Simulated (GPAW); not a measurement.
Entries from a set of simulations; values are calculated unless marked as measured.

```cif
data_cabr2
_symmetry_space_group_name_H-M 'P 1'
_symmetry_Int_Tables_number 1
_cell_length_a 4.1246
_cell_length_b 4.1246
_cell_length_c 14.7000
_cell_angle_alpha 90.000
_cell_angle_beta 90.000
_cell_angle_gamma 120.000
_cell_volume 216.57
loop_
_atom_site_label
_atom_site_type_symbol
_atom_site_fract_x
_atom_site_fract_y
_atom_site_fract_z
_atom_site_occupancy
Ca1 Ca 0.33333 0.66667 0.50000 1
Br2 Br 0.66667 0.33333 0.61941 1
Br3 Br 0.66667 0.33333 0.38059 1
_calc_subject 'How the form of the self-energy moves the gap of CaBr2 (2H monolayer)'
_calc_method 'DFT, PBE, plane waves, PAW (and 3 further levels or steps)'
_calc_program 'GPAW 26.7.0'
_calc_settings_of_one_run 'cutoff 450 eV, GPAW PAW setups 1.2.1 data release, 6×6×1 k-mesh, nbands 361'
_calc_notes 'The structure was relaxed with PBE. Limits: no spin-orbit coupling. Bands and cutoff are finite, so the gap is not at the basis limit. The miss can reach some tenths of an eV and take either sign; the mesh is an error of its own. The program warns of a poor linear fit in the extrapolation of some level, so the extrapolated values are rough.'
_calc_one_shot_hse06 '5.614 eV'
_calc_g0w0_extrapolated_in_the_cutoff '7.558 eV'
_calc_one_shot_pbe0 '6.418 eV'
_calc_known_limits 'not at the basis limit; no spin-orbit coupling'
```

Wall times in the study that this comes from, which may hold more runs than are used here (GPAW, CaBr2, 3 atoms, cutoff 450 eV), on shared hosts:

| run | level | k-mesh | bands | screening cutoff | frequencies | hardware | wall time |
| --- | --- | --- | --- | --- | --- | --- | --- |
| SCF | PBE | 9×9×1 | – | – | – | 8 MPI ranks of Arm Neoverse V1 | 7.8 s |
| states at fixed density | PBE | 6×6×1 | 361 | – | – | 7 MPI ranks of Arm Neoverse V1 | 1.8 min |
| hybrid levels | HSE06 on PBE | 6×6×1 | – | – | – | 8 MPI ranks of Arm Neoverse V1 | 3.4 s |
| G0W0 | PBE | 6×6×1 | – | 80 eV | full frequency | 8 MPI ranks of Arm Neoverse V1 | 4.6 min |
| hybrid levels | PBE0 on PBE | 6×6×1 | – | – | – | 8 MPI ranks of Arm Neoverse V1 | 4.1 s |

Each time is that of one step. Some steps read the files of earlier runs, which need not all be listed here.

[Paths, hosts, dates, memory and timing lines, banners, echoed tables and standing remarks are left out of the program output.]

[Logs are printed without paths, hosts, clocks, repeated set-up lines and the standing remarks that a program may print on its own settings, such as how far it seeks lower states.]

[Runs of the session that timed out or met a known fault of the program may be left out.]

[Hosts, paths, dates, database ids (printed as entryN), source tags and the programs' standing remarks are cut or masked in the printed files.]
